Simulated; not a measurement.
## KCl (001) on TaC(001): work function and capacitance

Aim: how a film of KCl (001) changes the work function of TaC(001), and how thick it looks to a field.

Calculated with an electronic-structure code; plane-wave DFT, PBEsol-D3(BJ), built-in PAW.

### Step 1. The structure

The cell holds 16 atoms: 8 Ta and 8 C. Its edges and angles: a = 4.448 Å, b = 4.448 Å, c = 24.705 Å, α = 90.0°, β = 90.0°, γ = 90.0°. Vacuum lies along c.

### Step 2. The bare metal

The metal alone, strained to the film's lattice, gives the work function from which the change is counted. The dipole correction removes the false field that a one-sided slab makes across the periodic vacuum, so each face gets a flat vacuum level of its own.

Input file input.yaml:

```yaml
crystal:
  lattice:
    - [4.44770165, 0.0, 0.0]
    - [0.0, 4.44770165, 0.0]
    - [0.0, 0.0, 24.704794733]
  atoms:
    - { symbol: Ta, position: [0.0, 0.5, 0.3643017518] }
    - { symbol: Ta, position: [0.5, 0.0, 0.3643017518] }
    - { symbol: C, position: [0.0, 0.0, 0.3643017518] }
    - { symbol: C, position: [0.5, 0.5, 0.3643017518] }
    - { symbol: Ta, position: [0.0, 0.0, 0.4547672506] }
    - { symbol: Ta, position: [0.5, 0.5, 0.4547672506] }
    - { symbol: C, position: [0.0, 0.5, 0.4547672506] }
    - { symbol: C, position: [0.5, 0.0, 0.4547672506] }
    - { symbol: Ta, position: [0.0, 0.5, 0.5452327494] }
    - { symbol: Ta, position: [0.5, 0.0, 0.5452327494] }
    - { symbol: C, position: [0.0, 0.0, 0.5452327494] }
    - { symbol: C, position: [0.5, 0.5, 0.5452327494] }
    - { symbol: Ta, position: [0.0, 0.0, 0.6356982482] }
    - { symbol: Ta, position: [0.5, 0.5, 0.6356982482] }
    - { symbol: C, position: [0.0, 0.5, 0.6356982482] }
    - { symbol: C, position: [0.5, 0.0, 0.6356982482] }
kpoints:
  mp_grid: { grid: [8, 8, 1] }
hamiltonian:
  xc: pbesol
  dispersion: d3bj
scf:
  occupations: { method: fermi_dirac, width: 0.1 }
  convergence: { dr2_threshold: 1.0e-09 }
efield:
  axis: 3
  dipole_correction: true
  ramp_position: 0.97
  ramp_width: 0.06
relax:
  f_tol: 0.01
  max_steps: 90
  constraints: [{ sites: [0, 1, 2, 3, 4, 5, 6, 7] }]
output:
  write_potential: true
  write_density: true
  volumetric_format: npy
```

Started as:

```
> dft run input.yaml --threads 4 --pin off --max-ram 12288MiB --backend cpu --events-out ev --progress --plain --runs-dir out
```

Numbers of over 12 decimals in the logs are rounded to 6 here.

Output:

```text
Engine: dft, aarch64-unknown-linux-gnu
Pseudopotentials: kind: paw
Pseudopotential: Ta, paw, valence charge 13, recommended cutoff 420 eV (normal), Ta.paw
Pseudopotential: C, paw, valence charge 4, recommended cutoff 420 eV (normal), C.paw
Functional definition: PBEsol
  exchange = pbesol_x
  correlation = pbesol_c
Crystal: 16 atoms, lattice volume = 488.711 Å³
Basis set: ecut = 420 eV, 9603 PW (Γ), exchange–correlation on 60×60×360 points (8 copies of the dense FFT grid, shifted against one another)
Bands: 84, of which v1, the nominal top of the filled ones, is band 68 counted from 1 (67 counted from 0)
Symmetry: 16 space group operations
k-points: 15 of 64
Non-local potential: Ta, projectors of the file, l = 0: 3, l = 1: 2, l = 2: 2, l = 3: 1
Non-local potential: C, projectors of the file, l = 0: 2, l = 1: 2, l = 2: 1
PAW form: soft (Blöchl's): semilocal exchange-correlation on the pseudo side does not see the compensation charge
PAW frozen core: Ta, regenerated for the run's functional, and the local potential with it (the file was generated under x = pbe(κ = 0.804, μ = 0.219515), c = pbe(β = 0.066725))
PAW frozen core: C, regenerated for the run's functional, and the local potential with it (the file was generated under x = pbe(κ = 0.804, μ = 0.219515), c = pbe(β = 0.066725))
PAW one-centre angular grid: Ta, 590 points (default); XC on 64 Gauss nodes
PAW one-centre angular grid: C, 110 points (default); XC on 64 Gauss nodes
Initial density: superposition of atomic densities (neutral atoms: chi_scale 0, normalization atom), corrected by the library's trained network
Initial wavefunctions: pseudopotential atomic-orbital guess
Functional: x = pbesol(κ = 0.804, μ = 0.123457), c = pbesol(β = 0.046)
SCF iter   1: F=—  HF=-80435.810382 eV  |F-HF|=—  |Δ(HF+E_count)|=         —  Δρ=8.03e-3  dr2=7.64e-1  ethr=1.77e-3  p=0.000 e·Å  D=5.32e-15 V/Å  ΔV_dip=-0.00 eV  dr2_dipole=4.31e-7  V_vac-E_F(+/−)=3.84/3.84 eV  ⟨swp⟩=9.5  Hψ=6646  notcnv=0  defer=1
efield: sawtooth ramp at fractional position 0.9700 (set: `efield.ramp_position`, or a place that a band, a saddle search or an elastic batch's reference lends), width 0.0600; the density the first Hamiltonian is built on has a dipole p = 0.000 e·Å; the dipole correction subtracts the counter field D = 5.32e-15 V/Å, which shifts the + side's vacuum level by -0.00 eV against the − side's; the planar-averaged density in the ramp window peaks in size at 1.1e-5 e/Å³
preconditioner: auto → LDOS  [metal: Δε(μ)=0.017 eV  Ē_g=7.505 eV  σ=0.100 eV  W_gap=0.04  n_scr=96 (ndim 8)  ℏωp=14.3 eV  f_vac=0.568  D(μ)=8.32/eV (n_scr^D=48)  β→1.0]
SCF iter   2: F=—  HF=-80435.742528 eV  |F-HF|=—  |Δ(HF+E_count)|=   6.79e-2  Δρ=5.45e-3  dr2=1.77e-1  ethr=5.62e-4  p=0.000 e·Å  D=4.69e-5 V/Å  ΔV_dip=-0.00 eV  dr2_dipole=4.18e-7  V_vac-E_F(+/−)=3.70/3.70 eV  ⟨swp⟩=2.8  Hψ=2270  notcnv=0
SCF iter   3: F=—  HF=-80435.707036 eV  |F-HF|=—  |Δ(HF+E_count)|=   3.55e-2  Δρ=7.20e-4  dr2=1.36e-2  ethr=1.30e-4  p=-0.000 e·Å  D=-4.13e-6 V/Å  ΔV_dip=0.00 eV  dr2_dipole=5.95e-8  V_vac-E_F(+/−)=3.65/3.65 eV  ⟨swp⟩=2.1  Hψ=1983  notcnv=0
SCF iter   4: F=—  HF=-80435.705940 eV  |F-HF|=—  |Δ(HF+E_count)|=   1.10e-3  Δρ=1.57e-4  dr2=7.92e-4  ethr=9.97e-6  p=0.000 e·Å  D=6.86e-6 V/Å  ΔV_dip=-0.00 eV  dr2_dipole=1.26e-8  V_vac-E_F(+/−)=3.58/3.58 eV  ⟨swp⟩=2.5  Hψ=1816  notcnv=0
SCF iter   5: F=—  HF=-80435.705943 eV  |F-HF|=—  |Δ(HF+E_count)|=   3.62e-6  Δρ=5.24e-5  dr2=6.20e-5  ethr=5.83e-7  p=-0.000 e·Å  D=-2.25e-6 V/Å  ΔV_dip=0.00 eV  dr2_dipole=1.82e-9  V_vac-E_F(+/−)=3.55/3.55 eV  ⟨swp⟩=2.4  Hψ=1809  notcnv=0
SCF iter   6: F=—  HF=-80435.705979 eV  |F-HF|=—  |Δ(HF+E_count)|=   3.58e-5  Δρ=2.58e-5  dr2=8.07e-6  ethr=4.56e-8  p=-0.000 e·Å  D=-2.31e-7 V/Å  ΔV_dip=0.00 eV  dr2_dipole=3.90e-13  V_vac-E_F(+/−)=3.54/3.54 eV  ⟨swp⟩=2.7  Hψ=2148  notcnv=0
SCF iter   7: F=—  HF=-80435.705800 eV  |F-HF|=—  |Δ(HF+E_count)|=   1.79e-4  Δρ=9.37e-6  dr2=1.02e-6  ethr=5.93e-9  p=0.000 e·Å  D=1.51e-10 V/Å  ΔV_dip=-0.00 eV  dr2_dipole=4.60e-12  V_vac-E_F(+/−)=3.53/3.53 eV  ⟨swp⟩=2.8  Hψ=2300  notcnv=0
SCF iter   8: F=—  HF=-80435.705801 eV  |F-HF|=—  |Δ(HF+E_count)|=   1.67e-7  Δρ=2.08e-6  dr2=4.08e-8  ethr=7.52e-10  p=-0.000 e·Å  D=-4.74e-8 V/Å  ΔV_dip=0.00 eV  dr2_dipole=1.14e-11  V_vac-E_F(+/−)=3.53/3.53 eV  ⟨swp⟩=3.5  Hψ=2590  notcnv=0
SCF iter   9: F=-80435.705801 eV  HF=-80435.705801 eV  |F-HF|=1.48e-9  |Δ(HF+E_count)|=   1.85e-8  Δρ=4.09e-7  dr2=6.48e-10  ethr=1.00e-12  p=0.000 e·Å  D=8.10e-8 V/Å  ΔV_dip=-0.00 eV  dr2_dipole=3.72e-13  V_vac-E_F(+/−)=3.53/3.53 eV  ⟨swp⟩=8.9  Hψ=10020  notcnv=0
SCF 1 converged in 9 iterations: F = -80435.705801 eV  dr2 = 6.48e-10
  greatest PAW one-centre occupation: 1.000 electrons in one spin orbital (limit 2), on the Ta atom at site 9 (counted from 0), in its partial waves of l = 0
relax step   1: F+E_penalty+E_count = -80435.70580054 eV  Δ(F+E_penalty+E_count) = +0.000e0 eV  max|allowed force component| = 2.676e0 eV/Å  Δτ_max = 0.0000 Å  (9 SCF iters, accepted)
Initial density: handed on by an earlier stage of this run
Initial wavefunctions: those handed on with the density
iter 1 solved again at ethr=8.21e-4 eV; its pass at ethr=3.10e-3 eV (dr2=1.12e0 eV) is discarded
SCF iter   1: F=—  HF=-80436.226512 eV  |F-HF|=—  |Δ(HF+E_count)|=         —  Δρ=8.33e-3  dr2=1.16e0  ethr=8.21e-4  p=0.000 e·Å  D=7.71e-7 V/Å  ΔV_dip=-0.00 eV  dr2_dipole=3.32e-1  V_vac-E_F(+/−)=3.60/3.60 eV  ⟨swp⟩=1.7  Hψ=5178  notcnv=0
efield: sawtooth ramp at fractional position 0.9700 (set: `efield.ramp_position`, or a place that a band, a saddle search or an elastic batch's reference lends), width 0.0600; the density the first Hamiltonian is built on has a dipole p = 0.000 e·Å; the dipole correction subtracts the counter field D = 7.71e-7 V/Å, which shifts the + side's vacuum level by -0.00 eV against the − side's; the planar-averaged density in the ramp window peaks in size at 3.9e-6 e/Å³
preconditioner: auto → LDOS  [metal: Δε(μ)=0.044 eV  Ē_g=7.683 eV  σ=0.100 eV  W_gap=0.11  n_scr=96 (ndim 8)  ℏωp=14.3 eV  f_vac=0.578  D(μ)=8.30/eV (n_scr^D=48)  β→1.0]
SCF iter   2: F=—  HF=-80436.168283 eV  |F-HF|=—  |Δ(HF+E_count)|=   5.82e-2  Δρ=3.21e-3  dr2=1.37e-1  ethr=8.21e-4  p=-0.019 e·Å  D=-7.10e-3 V/Å  ΔV_dip=0.18 eV  dr2_dipole=4.39e-2  V_vac-E_F(+/−)=3.64/3.47 eV  ⟨swp⟩=3.4  Hψ=2141  notcnv=0
[...]
SCF 3 converged in 9 iterations: F = -80436.235860 eV  dr2 = 8.17e-10
relax step   3: F+E_penalty+E_count = -80436.23586034 eV  Δ(F+E_penalty+E_count) = -8.860e-2 eV  max|allowed force component| = 2.781e-1 eV/Å  Δτ_max = 0.0535 Å  (9 SCF iters, accepted)
[...]
relax step   4: F+E_penalty+E_count = -80436.24509438 eV  Δ(F+E_penalty+E_count) = -9.234e-3 eV  max|allowed force component| = 8.456e-2 eV/Å  Δτ_max = 0.0198 Å  (9 SCF iters, accepted)
[...]
relax step   5: F+E_penalty+E_count = -80436.24591077 eV  Δ(F+E_penalty+E_count) = -8.164e-4 eV  max|allowed force component| = 1.580e-2 eV/Å  Δτ_max = 0.0063 Å  (8 SCF iters, accepted)
SCF iter   1: F=—  HF=-80436.246066 eV  |F-HF|=—  |Δ(HF+E_count)|=         —  Δρ=5.39e-5  dr2=5.52e-5  ethr=1.12e-7  p=-0.029 e·Å  D=-1.08e-2 V/Å  ΔV_dip=0.27 eV  dr2_dipole=9.12e-6  V_vac-E_F(+/−)=3.69/3.42 eV  ⟨swp⟩=2.0  Hψ=2067  notcnv=0
efield: sawtooth ramp at fractional position 0.9700 (set: `efield.ramp_position`, or a place that a band, a saddle search or an elastic batch's reference lends), width 0.0600; the density the first Hamiltonian is built on has a dipole p = -0.029 e·Å; the dipole correction subtracts the counter field D = -1.08e-2 V/Å, which shifts the + side's vacuum level by +0.27 eV against the − side's; the planar-averaged density in the ramp window peaks in size at 4.8e-6 e/Å³
preconditioner: auto → LDOS  [metal: Δε(μ)=0.016 eV  Ē_g=7.691 eV  σ=0.100 eV  W_gap=0.04  n_scr=96 (ndim 8)  ℏωp=14.3 eV  f_vac=0.576  D(μ)=8.92/eV (n_scr^D=50)  β→1.0]
SCF iter   2: F=—  HF=-80436.246109 eV  |F-HF|=—  |Δ(HF+E_count)|=   4.25e-5  Δρ=3.36e-5  dr2=1.04e-5  ethr=4.06e-8  p=-0.029 e·Å  D=-1.08e-2 V/Å  ΔV_dip=0.27 eV  dr2_dipole=4.83e-7  V_vac-E_F(+/−)=3.69/3.42 eV  ⟨swp⟩=2.1  Hψ=2006  notcnv=0
SCF iter   3: F=—  HF=-80436.245928 eV  |F-HF|=—  |Δ(HF+E_count)|=   1.81e-4  Δρ=8.83e-6  dr2=1.71e-6  ethr=7.64e-9  p=-0.029 e·Å  D=-1.08e-2 V/Å  ΔV_dip=0.27 eV  dr2_dipole=1.50e-7  V_vac-E_F(+/−)=3.69/3.42 eV  ⟨swp⟩=3.1  Hψ=2483  notcnv=0
SCF iter   4: F=—  HF=-80436.245927 eV  |F-HF|=—  |Δ(HF+E_count)|=   7.73e-8  Δρ=2.39e-6  dr2=1.67e-7  ethr=1.26e-9  p=-0.029 e·Å  D=-1.08e-2 V/Å  ΔV_dip=0.27 eV  dr2_dipole=2.36e-8  V_vac-E_F(+/−)=3.69/3.42 eV  ⟨swp⟩=2.0  Hψ=1870  notcnv=0
SCF iter   5: F=—  HF=-80436.245927 eV  |F-HF|=—  |Δ(HF+E_count)|=   2.02e-8  Δρ=5.60e-7  dr2=6.94e-9  ethr=1.23e-10  p=-0.029 e·Å  D=-1.08e-2 V/Å  ΔV_dip=0.27 eV  dr2_dipole=7.42e-10  V_vac-E_F(+/−)=3.69/3.42 eV  ⟨swp⟩=2.1  Hψ=1907  notcnv=0
SCF iter   6: F=-80436.245927 eV  HF=-80436.245927 eV  |F-HF|=1.16e-10  |Δ(HF+E_count)|=   5.66e-9  Δρ=1.75e-7  dr2=4.23e-10  ethr=1.00e-12  p=-0.029 e·Å  D=-1.08e-2 V/Å  ΔV_dip=0.27 eV  dr2_dipole=1.99e-11  V_vac-E_F(+/−)=3.69/3.42 eV  ⟨swp⟩=10.1  Hψ=8943  notcnv=0
SCF 6 converged in 6 iterations: F = -80436.245927 eV  dr2 = 4.23e-10
relax step   6: F+E_penalty+E_count = -80436.24592746 eV  Δ(F+E_penalty+E_count) = -1.669e-5 eV  max|allowed force component| = 4.500e-4 eV/Å  Δτ_max = 0.0009 Å  (6 SCF iters, accepted)
NSCF: frozen V_eff on 15 k-points
the band table was solved once a step of the walk had ended and its energy, with any forces and stress, was formed, with the checks that follow a solve (6035 applications of the Hamiltonian). They found nothing against the state; the energy, forces and stress were not computed again (output.eigenvalues in the input reference)
WARN: The output density's exchange-correlation potential varies sharply where the density is thin. Do not read a vacuum level from v_tot or v_xc, or from such a field of the output density. On a cell that repeats whose density bears no net charge and no dipole along the vacuum's axis use v_es (v_loc + v_h of the components); under efield.dipole_correction with no amplitude use v_es + v_field, which holds any externa [...]
SCF converged after 6 iterations
Free energy (F): -80436.245927 eV
Harris-Foulkes:  -80436.245927 eV  (|F-HF|=1.16e-10)
Internal energy: -80435.964086 eV  (E = F + TS)
E sigma→0 (E₀):  -80436.105007 eV
Entropy (-TS):   -0.281841 eV (-17.615 meV/atom)
Fermi energy:    4.941945 eV
Dipole field:    D = -0.010839 V/Å  (p = -0.029273 e·Å, saw-weighted, corrected)
Work function:   Φ+ = 3.6901 eV   Φ− = 3.4224 eV
Levels:          The Fermi level and band energies are counted from a zero that moves with the ramp; work functions are not
--- Per-component energies (eV) ---
  E_band       = -2539.103816
  E_kinetic    = 3634.688578
  E_local      = -152636.283747  (includes V_loc(G=0)·N_el)
  E_nonlocal   = 350.485341
  E_hartree    = 74598.482380
  E_xc         = -2120.394430
  E_vxc        = -2108.692598  (∫ρ·V_xc dr)
  E_paw        = -66942.129270  (= ΣΔE_a)
  E_vpaw       = -976.190162  (= ΣTr[D̂ρ^β])
  E_aug_tail   = 0.001268  (compensation charges beyond the density's cutoff)
  E_efield     = 0.000159  (sawtooth field / dipole correction)
  E_vefield    = -0.074949  (∫n·V_field dr)
  E_ewald      = 62682.390107
  E_disp       = -5.082448  (pairwise vdW)
  E_core_change = 1.877976  (= ΣΔE_core)
  E_smearing   = -0.281841  (= −TS)
  E_closure    = 0.000000  (closes the sum)
  Σ components = -80436.245927   (vs F -80436.245927, Δ=0.00e0)
--- Forces (eV/Å), atoms counted from 1 ---
  atom   1  Ta     0.00000000    -0.00000000     2.84474061
  atom   2  Ta     0.00000000    -0.00000000     2.84474061
  atom   3  C     -0.00000000     0.00000000    -1.21548709
  atom   4  C     -0.00000000     0.00000000    -1.21548709
  atom   5  Ta     0.00000000     0.00000000     0.23549982
  atom   6  Ta     0.00000000     0.00000000     0.23549982
  atom   7  C      0.00000000    -0.00000000    -1.86551217
  atom   8  C      0.00000000    -0.00000000    -1.86551217
  atom   9  Ta    -0.00000000    -0.00000000     0.00006962
  atom  10  Ta    -0.00000000    -0.00000000     0.00006962
  atom  11  C      0.00000000    -0.00000000     0.00007311
  atom  12  C      0.00000000     0.00000000     0.00007311
  atom  13  Ta    -0.00000000     0.00000000     0.00044996
  atom  14  Ta    -0.00000000     0.00000000     0.00044996
  atom  15  C      0.00000000    -0.00000000     0.00017052
  atom  16  C      0.00000000     0.00000000     0.00017052
  max |Σ_I F_I| component: 8.74e-6 eV/Å
--- Band table (eV; the first three rows and the last of 15) ---
  k-point 0: bands = [... 64 lower, 3.3219, 3.3219, 3.3863, 3.4264, 4.4087, 4.4087, 4.8790, 4.9328, ... 12 higher]
  k-point 1: bands = [... 64 lower, 3.1699, 3.3230, 3.4808, 3.5698, 3.6486, 4.7254, 4.8486, 4.9106, ... 12 higher]
  k-point 2: bands = [... 64 lower, 2.7260, 3.6087, 4.0556, 4.2482, 4.2740, 4.8933, 5.0684, 5.1806, ... 12 higher]
  k-point 14: bands = [... 64 lower, 5.8186, 5.8186, 5.8381, 5.8381, 6.4112, 6.4112, 6.4145, 6.4145, ... 12 higher]
--- Relaxed structure (6 steps of the walk, 6 accepted, 0 SCFs on fresh bases) ---
  F+E_penalty+E_count = -80436.24592746 eV   max|allowed force component| = 4.500e-4 eV/Å
  atoms:
    - { symbol: Ta, position: [0.0, 0.5, 0.3643017518] }
    - { symbol: Ta, position: [0.5, 0.0, 0.3643017518] }
    - { symbol: C, position: [0.0, 0.0, 0.3643017518] }
    - { symbol: C, position: [0.5, 0.5, 0.3643017518] }
    - { symbol: Ta, position: [0.0, 0.0, 0.454767] }
    - { symbol: Ta, position: [0.5, 0.5, 0.454767] }
    - { symbol: C, position: [0.0, 0.5, 0.454767] }
    - { symbol: C, position: [0.5, 0.0, 0.454767] }
    - { symbol: Ta, position: [0, 0.5, 0.542307] }
    - { symbol: Ta, position: [0.5, 0, 0.542307] }
    - { symbol: C, position: [0, 0, 0.544601] }
    - { symbol: C, position: [0.5, 0.5, 0.544601] }
    - { symbol: Ta, position: [0, 0, 0.628110] }
    - { symbol: Ta, position: [0.5, 0.5, 0.628110] }
    - { symbol: C, position: [0, 0.5, 0.635366] }
    - { symbol: C, position: [0.5, 0, 0.635366] }
```

The job ended after 94 s (4 threads of Arm Neoverse V1, shared host; peak memory 1.3 GiB; 6.2 min of CPU time).

Relaxation path:

```csv
step,energy less that of the first step (eV),largest force component (eV/Å)
1,0.0000,2.6763
2,-0.4415,1.0547
3,-0.5301,0.2781
4,-0.5393,0.0846
5,-0.5401,0.0158
6,-0.5401,0.0004
```

Forces are held to the 16 operations that the run works with; a distortion that breaks them can't arise in this run.

The atoms that moved most (Å):

```csv
atom,dx,dy,dz,length
Ta13,0.000,0.000,-0.187,0.187
Ta14,0.000,0.000,-0.187,0.187
Ta10,0.000,0.000,-0.072,0.072
Ta9,0.000,0.000,-0.072,0.072
C11,0.000,0.000,-0.016,0.016
C12,0.000,0.000,-0.016,0.016
C16,0.000,0.000,-0.008,0.008
C15,0.000,0.000,-0.008,0.008
```

This step gave:

```yaml
energy_at_zero_smearing: -80436.1050 eV
work_function_upper_face: 3.690 eV
work_function_lower_face: 3.422 eV
dipole_along_the_normal: -0.02927 e·Å
step_between_the_vacuum_levels: 0.2678 eV
```

Running mean over 2.235 and then 3.145 Å of the planar mean; the ramp of the sawtooth is left out. The electron's electrostatic potential energy less the Fermi level by z:

```csv
z (Å),electron's electrostatic potential energy less the Fermi level (eV)
3.5,3.42
4.0,3.42
4.5,3.40
5.0,3.37
5.5,3.24
6.0,2.79
6.5,1.61
7.0,-0.381
7.5,-2.75
8.0,-5.20
8.5,-7.60
9.0,-9.79
9.5,-11.4
10.0,-12.1
10.5,-12.4
11.0,-12.6
11.5,-12.7
12.0,-12.7
12.5,-12.8
13.0,-12.9
13.5,-12.9
14.0,-12.8
14.5,-12.5
15.0,-11.8
15.5,-10.2
16.0,-7.90
16.5,-5.34
17.0,-2.80
17.5,-0.381
18.0,1.69
18.5,3.00
19.0,3.50
19.5,3.64
20.0,3.68
20.5,3.69
21.0,3.69
21.5,3.69
```

The relaxation took 6 steps and lowered the energy by 0.54 eV; the largest force on the free atoms ends at 4.5e-4 eV/Å.

The work function of the upper face is 3.69 eV.

(Continued in part 2 of 5.)

[Logs are printed without paths, hosts, clocks, repeated set-up lines and the standing remarks that a program may print on its own settings, such as how far it seeks lower states.]

[Hosts, paths, dates, database ids (printed as entryN), source tags and the programs' standing remarks are cut or masked in the printed files.]

[Maps of the electrostatic potential energy from the program leave out the sawtooth potential of an applied field or a dipole correction, so their vacuum need not be flat; planar profiles and work functions include it.]
